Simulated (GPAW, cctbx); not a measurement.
# What do these deviations say about the bonding?

CsCaF3, Pm-3m (no. 221), a = 4.5583 Å, b = 4.5583 Å, c = 4.5583 Å, α = 90.00°, β = 90.00°, γ = 90.00°.

| atom | mult. | x | y | z |
| --- | --- | --- | --- | --- |
| Cs1 | 1 | 0 | 0 | 0 |
| Ca1 | 1 | 1/2 | 1/2 | 1/2 |
| F1 | 3 | 0 | 1/2 | 1/2 |

The structure was built from the perovskite structure type, with a starting volume within about 10 % of a database entry's, and then relaxed; it need not be the stable form.

Absolute values of the static structure factors of the conventional cell from DFT (PBE, GPAW) against free spherical atoms, in electrons:

| hkl | d (Å) | free atoms | crystal |
| --- | --- | --- | --- |
| 010 | 4.558 | 24.83 | 24.44 |
| 011 | 3.223 | 55.11 | 54.93 |
| 111 | 2.632 | 50.51 | 51.24 |
| 020 | 2.279 | 75.41 | 76.14 |
| 021 | 2.038 | 22.05 | 21.83 |
| 121 | 1.861 | 46.62 | 46.53 |
| 022 | 1.612 | 63.50 | 63.62 |
| 122 | 1.519 | 20.78 | 20.78 |
| 030 | 1.519 | 20.78 | 20.65 |
| 031 | 1.442 | 41.88 | 41.90 |

**Question.** Which way does charge move, and which reflections show it best?

Project each element's phase sum on the total phase. |F| rises if density moves to atoms that scatter in phase and falls if it moves to atoms that scatter against it; the rule is for low angles, since changes of shape take over beyond. Where all elements are in phase the terms compete, and the compactness of the donor's and the acceptor's density matters too.

| hkl | Cs in phase | Ca in phase | F in phase | change (e) | (%) |
| --- | --- | --- | --- | --- | --- |
| 010 | +1.0 | -1.0 | -1.0 | -0.39 | -1.6 |
| 011 | +1.0 | +1.0 | -1.0 | -0.18 | -0.3 |
| 111 | +1.0 | -1.0 | +3.0 | +0.73 | +1.4 |
| 020 | +1.0 | +1.0 | +3.0 | +0.73 | +1.0 |
| 021 | +1.0 | -1.0 | -1.0 | -0.22 | -1.0 |
| 121 | +1.0 | +1.0 | -1.0 | -0.09 | -0.2 |
| 022 | +1.0 | +1.0 | +3.0 | +0.11 | +0.2 |
| 122 | +1.0 | -1.0 | -1.0 | 0.00 | 0.0 |

Low-angle reflections that set elements apart and change by more than 0.05 e: 010, 011, 111, 021 and 121. The signs fit a gain of density on F and a loss on Cs and Ca. The best witness is 010, -1.6 %, where F enters with -1.0. The real-space density agrees: Voronoi charges Cs +0.29, Ca +0.14, F -0.14 e. The shortest bond, Ca–F, has Δρ = +0.02 e/Å³ at its midpoint, which with the charge transfer marks a mainly ionic contact.

Run times and hardware (CsCaF3), on shared hosts:

| program | run | level | atoms | k-mesh | cutoff | hardware | wall time |
| --- | --- | --- | --- | --- | --- | --- | --- |
| GPAW | relaxation | PBE | 5 | 3×3×3 | 900 eV | 4 MPI ranks of AMD EPYC 9B45 (Zen 5) | 15 s |
| GPAW | SCF and density | PBE | 5 | 4×4×4 | 550 eV | 4 MPI ranks of AMD EPYC 9B45 (Zen 5) | 4.5 s |
| cctbx | structure factors | – | – | – | – | 1 thread of AMD EPYC 9B45 (Zen 5) | 0.75 s |

Each time is that of one step. Some steps read the files of earlier runs, which need not all be listed here.
